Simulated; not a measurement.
# AlN in GaN: predicting the transmission of holes through a thicker layer

Set-up. Plane waves with PAW datasets, LDA. A layer of AlN (zinc blende 001) is set into GaN (zinc blende 001), which serves as both leads, on a net of side 3.217 Å (strains of 0.0 and +3.4 % against typed lattice constants near PBE's; against this functional's own they differ, even in sign), with spacings from relaxations of each crystal; the joins are as laid, not relaxed. T is the transmission of one spin for holes 0.15 eV into the lead's valence band (from the first grid energy with a channel), at the zone centre across the current, summed over the channels open there; d is the cell's length less the lead's stretch. The valence offset, layer less lead, is −0.75 eV between the band edges, whatever their valley.

The runs shown:

| stack (planes) | d (Å) | T |
| --- | --- | --- |
| GaN 16 / AlN 2 | 2.07 | 0.786 |
| GaN 16 / AlN 4 | 4.11 | 0.463 |
| GaN 16 / AlN 8 | 8.19 | 0.131 |
| GaN 16 / AlN 10 | 10.23 | 0.0644 |

Task: A further stack, GaN 16 / AlN 12, has d = 12.27 Å. Fit T ∝ exp(−βd) to the rows shown and predict its T.

A: Take y = ln T: −0.24, −0.77, −2.03 and −2.74. The means are d = 6.15 Å and y = −1.45; Σ(Δd Δy) = −12.78 and Σ(Δd)² = 41.62, so the slope is −0.307 Å⁻¹ (β = 0.307 Å⁻¹). At d = 12.27 Å, y = −1.45 − 0.307 × 6.12 = −3.33, or T = 0.036.

Check: The run gave T = 0.0229. The prediction is 1.57 times that, too high by 57 %. Step by step the slopes are 0.26, 0.31, 0.35 and 0.51 Å⁻¹, rising with thickness. How much of this is a real bend and how much error of the rows wasn't traced.

Caveats: The energy is tied to a grid of 0.07 eV, and to each cell's own Fermi level, so its depth in the band drifts by up to a step between stacks, which bends ln T. Semilocal functionals make gaps too small, often by an eV or more, which enters masses, offsets and β. No spin-orbit coupling. Series are chosen for lead steps under 40 meV (30 for wells), a barrier that blocks and a steady trend in the rows shown; the data set holds 236 series of this kind, and not all pass.

Measured cost of this study's runs, whether or not they are used above (LDA), all on 4 threads of Intel Xeon Platinum 8488C (Sapphire Rapids), shared host:

| run | formula | atoms | k-mesh | cutoff | wall time |
| --- | --- | --- | --- | --- | --- |
| cell relaxation | GaN | 4 | 8×8×6 | 420 eV | 13 s |
| SCF and bands | GaN | 4 | 8×8×6 | 420 eV | 3.5 s |
| cell relaxation | AlN | 4 | 8×8×6 | 420 eV | 3.9 s |
| SCF and bands | AlN | 4 | 8×8×6 | 420 eV | 1.5 s |
| SCF and transmission | AlGa8N9 | 18 | 8×8×1 | 420 eV | 15 s |
| SCF and transmission | AlGa4N5 | 20 | 8×8×1 | 420 eV | 14 s |
| SCF and transmission | AlGa2N3 | 24 | 8×8×1 | 420 eV | 19 s |
| SCF and transmission | Al5Ga8N13 | 26 | 8×8×1 | 420 eV | 28 s |
| SCF, transmission and DOS | Al3Ga4N7 | 28 | 8×8×1 | 420 eV | 25 s |
| align-bands (post-processing) | Al3Ga4N7 | 28 | – | – | 0.09 s |
| relaxation of atoms | Al3Ga4N7 | 28 | 8×8×1 | 420 eV | 42 s |
| SCF and transmission | Al3Ga4N7 | 28 | 8×8×1 | 420 eV | 15 s |
